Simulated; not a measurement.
# Band gap of In2S3 (alpha (ferroelectric) quintuple layer) from density functionals to GW

Which level of theory is worth its cost for the gap of In2S3 (alpha (ferroelectric) quintuple layer)?

Calculated with an electronic-structure code; density functionals, hybrids and G0W0, plane waves, PAW.

## 1. Set-up

The cell holds 5 atoms: 3 S and 2 In. Its edges and angles: a = 3.928 Å, b = 3.928 Å, c = 36.000 Å, α = 90.0°, β = 90.0°, γ = 120.0°. Vacuum lies along c.

The structure was relaxed with PBE. The runs that relaxed it are not among those shown. The default PAW set here is soft_2. Its files were made with PBE. The Coulomb interaction is cut off across the vacuum.

## 2. PBE on the 6×6×1 mesh

The cheap functional maps the bands first; the places of the edges decide which points the dearer methods must see.

This step: DFT, PBE, plane waves, PAW.

input.yaml

```yaml
crystal:
  lattice:
    - [3.9280832381, 0.0, 0.0]
    - [-1.9640416191, 3.4018198724, 0.0]
    - [0.0, 0.0, 36.0]
  atoms:
    - { symbol: S, position: [0.0, 0.0, 0.5887208904] }
    - { symbol: In, position: [0.3333333333, 0.6666666667, 0.5569093653] }
    - { symbol: S, position: [0.3333333333, 0.6666666667, 0.489955579] }
    - { symbol: In, position: [0.6666666667, 0.3333333333, 0.4447571059] }
    - { symbol: S, position: [0.0, 0.0, 0.4112791096] }
  periodic: [true, true, false]
kpoints:
  mp_grid: { grid: [6, 6, 1] }
  band_path:
    path:
      - [0, 0, 0]
      - [0.5, 0, 0]
      - [0.3333333333333, 0.3333333333333, 0]
      - [0, 0, 0]
    npoints: 10
hamiltonian:
  xc: pbe
scf:
  occupations: { method: fermi_dirac, width: 0.02 }
  n_extra_bands: 5
output:
  eigenvalues: true
  forces: true
  stress: true
  write_density: true
  write_potential: true
  elf: true
  volumetric_format: npy
```

The run is started by

```console
$ dft run input.yaml --threads 8 --pin off --max-ram 17510MiB --backend cpu --events-out ev --progress --plain --runs-dir out
```

Numbers of over 12 decimals in the logs are rounded to 6 here.

The log of the run:

```text
scf.n_extra_bands = 5 over 22 filled bands (N_el = 44.0): the run solves 27 bands
Engine: dft, x86_64-unknown-linux-gnu
Pseudopotentials: kind: paw
Pseudopotential: S, paw, valence charge 6, recommended cutoff 420 eV (normal), S.paw
Pseudopotential: In, paw, valence charge 13, recommended cutoff 420 eV (normal), In.paw
Functional definition: PBE
  parameter kappa = 0.804
  parameter beta = 0.066725
  exchange = pbe_x(kappa = kappa, mu = beta*pi^2/3)
  correlation = pbe_c(beta = beta)
Crystal: 5 atoms, lattice volume = 481.055 Å³
Basis set: ecut = 420 eV, 9529 PW (Γ), exchange–correlation on 54×54×486 points (8 copies of the dense FFT grid, shifted against one another)
Bands: 27, of which v1, the nominal top of the filled ones, is band 22 counted from 1 (21 counted from 0)
Symmetry: 6 space group operations
Space group: P3m1 (ITA 156), of the structure as read, at distance tolerance 7.8e-5 Å
k-points: 7 of 36 (time reversal used)
Non-local potential: S, projectors of the file, l = 0: 2, l = 1: 2, l = 2: 2
Non-local potential: In, projectors of the file, l = 0: 2, l = 1: 2, l = 2: 2, l = 3: 2
PAW form: soft (Blöchl's): semilocal exchange-correlation on the pseudo side does not see the compensation charge
PAW one-centre angular grid: S, 110 points (default); XC on 64 Gauss nodes
PAW one-centre angular grid: In, 590 points (default); XC on 64 Gauss nodes
Initial density: superposition of atomic densities (neutral atoms: chi_scale 0, normalization atom), corrected by the library's trained network
Initial wavefunctions: pseudopotential atomic-orbital guess
Functional: x = pbe(κ = 0.804, μ = 0.219515), c = pbe(β = 0.066725)
SCF iter   1: F=—  HF=-13904.573551 eV  |F-HF|=—  |Δ(HF+E_count)|=         —  Δρ=6.54e-4  dr2=6.42e-3  ethr=1.77e-3  ⟨swp⟩=13.4  Hψ=1386  notcnv=0
preconditioner: auto → Resta (q_TF=auto, 1.831 Å⁻¹)  ε∞=1.7  [insulator: Δε(μ)=1.194 eV  Ē_g=12.982 eV  σ=0.020 eV  W_gap=1.00  n_scr=20 (ndim 8)  ℏωp=11.2 eV  f_vac=0.723  D(μ)=0.00/eV (n_scr^D=0)  ε∞_Penn≈1.7  vacuum switching on, ρ_ref=1.2e-2 e/Å³]
SCF iter   2: F=—  HF=-13904.574482 eV  |F-HF|=—  |Δ(HF+E_count)|=   9.31e-4  Δρ=5.23e-4  dr2=1.19e-2  ethr=1.46e-5  ⟨swp⟩=4.4  Hψ=610  notcnv=0  defer=7
SCF iter   3: F=—  HF=-13904.573631 eV  |F-HF|=—  |Δ(HF+E_count)|=   8.51e-4  Δρ=2.52e-4  dr2=2.04e-3  ethr=1.46e-5  ⟨swp⟩=3.0  Hψ=248  notcnv=0  defer=7
SCF iter   4: F=—  HF=-13904.573768 eV  |F-HF|=—  |Δ(HF+E_count)|=   1.37e-4  Δρ=9.87e-5  dr2=1.92e-4  ethr=4.63e-6  ⟨swp⟩=2.1  Hψ=213  notcnv=0  defer=7
SCF iter   5: F=—  HF=-13904.573935 eV  |F-HF|=—  |Δ(HF+E_count)|=   1.67e-4  Δρ=4.69e-5  dr2=1.76e-5  ethr=4.35e-7  ⟨swp⟩=3.4  Hψ=353  notcnv=0  defer=7
SCF iter   6: F=—  HF=-13904.574075 eV  |F-HF|=—  |Δ(HF+E_count)|=   1.40e-4  Δρ=2.43e-5  dr2=2.84e-6  ethr=4.00e-8  ⟨swp⟩=3.0  Hψ=347  notcnv=0  defer=7
SCF iter   7: F=—  HF=-13904.574077 eV  |F-HF|=—  |Δ(HF+E_count)|=   1.89e-6  Δρ=7.58e-6  dr2=4.20e-7  ethr=6.46e-9  ⟨swp⟩=2.7  Hψ=398  notcnv=0  defer=7
SCF iter   8: F=-13904.574077 eV  HF=-13904.574077 eV  |F-HF|=1.37e-8  |Δ(HF+E_count)|=   1.37e-7  Δρ=2.61e-6  dr2=4.44e-8  ethr=2.27e-10  ⟨swp⟩=23.6  Hψ=2142  notcnv=0
SCF 1 converged in 8 iterations: F = -13904.574077 eV  dr2 = 4.44e-8
[...]
NSCF: frozen V_eff on 31 k-points
SCF converged after 8 iterations
Free energy (F): -13904.574077 eV
Harris-Foulkes:  -13904.574077 eV  (|F-HF|=1.37e-8)
Internal energy: -13904.574077 eV  (E = F + TS)
E sigma→0 (E₀):  -13904.574077 eV
Fermi energy:    -5.735503 eV
--- Per-component energies (eV) ---
  E_band       = -667.657313
  E_kinetic    = 803.994240
  E_local      = -85674.614693  (includes V_loc(G=0)·N_el)
  E_nonlocal   = 823.068660
  E_hartree    = 42232.880523
  E_xc         = -718.751677
  E_vxc        = -456.921770  (∫ρ·V_xc dr)
  E_paw        = -10115.625249  (= ΣΔE_a)
  E_vpaw       = -628.946403  (= ΣTr[D̂ρ^β])
  E_aug_tail   = 0.000057  (compensation charges beyond the density's cutoff)
  E_ewald      = 38744.474062
  E_smearing   = -0.000000  (= −TS)
  E_closure    = -0.000000  (closes the sum)
  Σ components = -13904.574077   (vs F -13904.574077, Δ=0.00e0)
--- Forces (eV/Å), atoms counted from 1 ---
  atom   1  S     -0.00000000    -0.00000000    -0.00053669
  atom   2  In     0.00000000     0.00000000     0.00270285
  atom   3  S     -0.00000000    -0.00000000    -0.00409657
  atom   4  In     0.00000000    -0.00000000    -0.00029362
  atom   5  S      0.00000000     0.00000000     0.00223511
  max |Σ_I F_I| component: 1.11e-5 eV/Å
--- 2D stress c σ (N/m, compression-positive) ---
        0.032335       0.000000       0.000000
        0.000000       0.032335       0.000000
        0.000000       0.000000       0.000000
  P = ½ c Tr σ = 0.0323 N/m
--- Band table (eV; the first three rows and the last of 7) ---
  k-point 0: bands = [... 18 lower, -6.7151, -6.7151, -6.4116, -6.4116, -5.1723, -3.7083, -2.0899 (-2.0899°), -1.1150, ... 1 higher]
  k-point 1: bands = [... 18 lower, -7.2446, -7.1597, -6.7779, -6.3352, -4.3410, -3.0722, -2.0055 (-2.0055°), -1.2303, ... 1 higher]
  k-point 2: bands = [... 18 lower, -7.8755, -7.7443, -6.8060, -6.4055, -4.0616, -3.4858, -2.6836, -0.9172, ... 1 higher]
  k-point 6: bands = [... 18 lower, -8.3576, -8.2989, -7.6718, -6.4845, -3.4069, -3.2730, -1.8683, -0.9536, ... 1 higher]
  ° read free of the cell's end (the report's vacuum.weakly_bound_levels)
```

Wall time 2.8 s (8 threads of Intel Xeon 6975P-C (Granite Rapids), shared host); peak memory 1.1 GiB.

Reading the cycles: dr2 is the Hartree energy of the density residual (eV), the measure of convergence; HF is the Harris–Foulkes estimate of the energy, which meets the free energy F at convergence.

This step gave:

| Property | Result |
| --- | --- |
| filled bands | 22 |
| gap | 1.163 eV |
| valence top at | k = (0.000, 0.167, 0.000) |
| conduction bottom at | Γ |
| least direct gap | 1.239 eV |
| cell height | 36 Å |
| thickness between outer atoms | 6.388 Å |
| ionisation potential (top face) | 5.628 eV |
| electron affinity (top face) | 4.465 eV |

The gap is indirect, with the least direct gap 0.08 eV higher.

## 3. PBE+SOC on the 6×6×1 mesh

Spin-orbit coupling can split or shift the edges; a non-collinear run measures by how much.

This step: DFT, PBE with spin-orbit coupling, plane waves, PAW.

input.yaml: that of step 2 with these lines changed.

```diff
@@ -25,3 +25,6 @@
   occupations: { method: fermi_dirac, width: 0.02 }
-  n_extra_bands: 5
+  n_extra_bands: 10
+magnetization:
+  noncollinear: true
+  spin_orbit: true
 output:
```

The log of the run:

```text
[...]
non-collinear run that drives no moment, with spin-orbit: no starting moment large enough to seed its density (crystal.atoms[].spin), no starting occupations that ask for one, no magnetisation constraint and no magnetic field, so the semilocal B_xc is pinned to zero
Crystal: 5 atoms, lattice volume = 481.055 Å³
Basis set: ecut = 420 eV, 9529 PW (Γ), exchange–correlation on 54×54×486 points (8 copies of the dense FFT grid, shifted against one another)
Bands: 54, of which v1, the nominal top of the filled ones, is band 44 counted from 1 (43 counted from 0)
Symmetry: 6 space group operations + 6 with time reversal
[...]
k-points: 7 of 36 (time reversal used)
Projection manifold: j_resolved (fully-relativistic pseudo-atomic orbitals)
[...]
atom   2  In     0.00000000     0.00000000     0.00116187
  atom   3  S     -0.00000000    -0.00000000    -0.00036446
  atom   4  In    -0.00000000    -0.00000000    -0.00231812
  atom   5  S      0.00000000     0.00000000     0.00747039
  max |Σ_I F_I| component: 3.38e-6 eV/Å
--- 2D stress c σ (N/m, compression-positive) ---
       -0.010681       0.000000       0.000000
        0.000000      -0.010681       0.000000
        0.000000       0.000000       0.000000
  P = ½ c Tr σ = -0.0107 N/m
--- Band table (eV; the first three rows and the last of 7) ---
  k-point 0: bands = [... 40 lower, -6.4370, -6.4370, -6.3835, -6.3835, -5.1704, -5.1704, -3.7085, -3.7085, ... 6 higher]
  k-point 1: bands = [... 40 lower, -6.7885, -6.7621, -6.3337, -6.3321, -4.3400, -4.3372, -3.0901, -3.0558, ... 6 higher]
  k-point 2: bands = [... 40 lower, -6.8115, -6.7999, -6.4037, -6.4027, -4.0662, -4.0546, -3.4903, -3.4776, ... 6 higher]
  k-point 6: bands = [... 40 lower, -7.6718, -7.6691, -6.4885, -6.4791, -3.4286, -3.3867, -3.2783, -3.2587, ... 6 higher]
  ° read free of the cell's end (the report's vacuum.weakly_bound_levels)
[key lines of the parts left out:]
SCF converged after 10 iterations
Magnetization: |M| = 0.0000 μB,  M = (+0.0000, +0.0000, +0.0000) μB
Free energy (F): -13908.427140 eV
Fermi energy:    -5.733312 eV
```

Wall time 22 s (8 threads); peak memory 3.1 GiB.

Numbers from this step:

```yaml
filled_bands: 44
gap: 1.162 eV
valence_top_at: k = (0.000, 0.167, 0.000)
conduction_bottom_at: Γ
least_direct_gap: 1.213 eV
cell_height: 36 Å
thickness_between_outer_atoms: 6.388 Å
ionisation_potential_top_face: 5.625 eV
electron_affinity_top_face: 4.463 eV
```

The gap is that of PBE.

## 4. HSE06 on the 3×3×1 mesh

HSE06 mixes in a quarter of exact exchange at short range. Exchange couples all pairs of k points, which makes a full band path dear, so levels are read on the mesh and at chosen points.

This step: DFT, HSE06, plane waves, PAW.

input.yaml

```yaml
crystal:
  lattice:
    - [3.9280832381, 0.0, 0.0]
    - [-1.9640416191, 3.4018198724, 0.0]
    - [0.0, 0.0, 36.0]
  atoms:
    - { symbol: S, position: [0.0, 0.0, 0.5887208904] }
    - { symbol: In, position: [0.3333333333, 0.6666666667, 0.5569093653] }
    - { symbol: S, position: [0.3333333333, 0.6666666667, 0.489955579] }
    - { symbol: In, position: [0.6666666667, 0.3333333333, 0.4447571059] }
    - { symbol: S, position: [0.0, 0.0, 0.4112791096] }
  periodic: [true, true, false]
kpoints:
  mp_grid: { grid: [3, 3, 1] }
  band_path:
    path:
      - [0.0, 0.0, 0.0]
      - [0.5, 0.0, 0.0]
      - [0.3333333333, 0.3333333333, 0.0]
      - [0.0, 0.1666666667, 0.0]
    npoints: 1
hamiltonian:
  xc: hse06
scf:
  occupations: { method: fixed }
  n_extra_bands: 5
  convergence: { dr2_threshold: 1.0e-10 }
output:
  eigenvalues: true
  write_density: true
  write_potential: true
  elf: true
  volumetric_format: npy
```

The log of the run:

```text
[...]
davidson cushion auto → on  (no smearing: the cushion is to keep the highest requested band from converging to the state above it; pin scf.eigensolver.cushion to override)
Crystal: 5 atoms, lattice volume = 481.055 Å³
Basis set: ecut = 420 eV, 9529 PW (Γ)
Bands: 27, of which v1, the nominal top of the filled ones, is band 22 counted from 1 (21 counted from 0)
Symmetry: 6 space group operations
[...]
k-points: 3 of 9 (time reversal used)
[...]
Internal energy: -13913.965852 eV  (E = F + TS)
E sigma→0 (E₀):  -13913.965852 eV
Fermi energy:    -6.990908 eV
[...]
--- Band table (eV) ---
  k-point 0: bands = [... 18 lower, -7.4076, -7.4076, -6.9909, -6.9909, -4.9138, -3.2868, -1.7362, -1.0542, ... 1 higher]
  k-point 1: bands = [... 18 lower, -8.6060, -8.4874, -7.4304, -7.0202, -3.7356, -3.1186, -2.3824, -0.4974, ... 1 higher]
  k-point 2: bands = [... 18 lower, -9.1504, -9.1290, -8.3043, -7.1051, -3.1126, -2.8531, -1.4549, -0.5706, ... 1 higher]
  the weakly bound empty levels are not read free of the cell's end (exact_exchange)
[key lines of the parts left out:]
Free energy (F): -13913.965852 eV
```

It took 31 s on 8 threads; peak memory 1.3 GiB.

This step gave:

| Property | Result |
| --- | --- |
| gap | 2.019 eV |
| valence top at | k = (0.000, 0.167, 0.000) |
| conduction bottom at | Γ |
| least direct gap | 2.077 eV |
| ionisation potential (top face) | 6.130 eV |
| electron affinity (top face) | 4.111 eV |

The gap stands +0.86 eV against PBE.

## 5. PBE0 on the 3×3×1 mesh

PBE0 keeps its quarter of exact exchange at all distances, which suits crystals with ε∞ near 4 best.

This step: DFT, PBE0, plane waves, PAW.

input.yaml: that of step 4 with these lines changed.

```diff
@@ -22,3 +22,3 @@
 hamiltonian:
-  xc: hse06
+  xc: pbe0
 scf:
@@ -26,3 +26,2 @@
   n_extra_bands: 5
-  convergence: { dr2_threshold: 1.0e-10 }
 output:
```

The log of the run:

```text
[...]
Crystal: 5 atoms, lattice volume = 481.055 Å³
Basis set: ecut = 420 eV, 9529 PW (Γ)
Bands: 27, of which v1, the nominal top of the filled ones, is band 22 counted from 1 (21 counted from 0)
Symmetry: 6 space group operations
[...]
k-points: 3 of 9 (time reversal used)
[...]
SCF iter   1: F=—  HF=-13904.288745 eV  |F-HF|=—  |Δ(HF+E_count)|=         —  Δρ=1.16e-3  dr2=1.05e-2  ethr=1.77e-3  ⟨swp⟩=10.0  Hψ=421  notcnv=0
[...]
Internal energy: -13913.147228 eV  (E = F + TS)
E sigma→0 (E₀):  -13913.147228 eV
Fermi energy:    -7.363832 eV
[...]
--- Band table (eV) ---
  k-point 0: bands = [... 18 lower, -7.7915, -7.7915, -7.3638, -7.3638, -4.5884, -2.9398, -1.3931, -0.8789, ... 1 higher]
  k-point 1: bands = [... 18 lower, -8.9913, -8.8782, -7.8081, -7.3958, -3.3940, -2.7690, -2.0373, -0.1505, ... 1 higher]
  k-point 2: bands = [... 18 lower, -9.5483, -9.5307, -8.6784, -7.4844, -2.7713, -2.5002, -1.0923, -0.2196, ... 1 higher]
  the weakly bound empty levels are not read free of the cell's end (exact_exchange)
[key lines of the parts left out:]
Free energy (F): -13913.147228 eV
```

The job ended after 42 s (8 threads; peak memory 1.3 GiB).

Numbers from this step:

| Property | Result |
| --- | --- |
| gap | 2.708 eV |
| valence top at | k = (0.000, 0.167, 0.000) |
| conduction bottom at | Γ |
| least direct gap | 2.775 eV |
| ionisation potential (top face) | 6.483 eV |
| electron affinity (top face) | 3.775 eV |

The gap stands +1.55 eV against PBE.

(Continued in part 2 of 2.)

[Paths, hosts, dates, memory and timing lines, banners, echoed tables and standing remarks are left out of the program output.]

[Logs are printed without paths, hosts, clocks, repeated set-up lines and the standing remarks that a program may print on its own settings, such as how far it seeks lower states.]

[Runs of the session that timed out or met a known fault of the program may be left out.]

[Cells called generated may have been cut or substituted from an entry of the Crystallography Open Database or the Materials Project.]

[Hosts, paths, dates, database ids (printed as entryN), source tags and the programs' standing remarks are cut or masked in the printed files.]
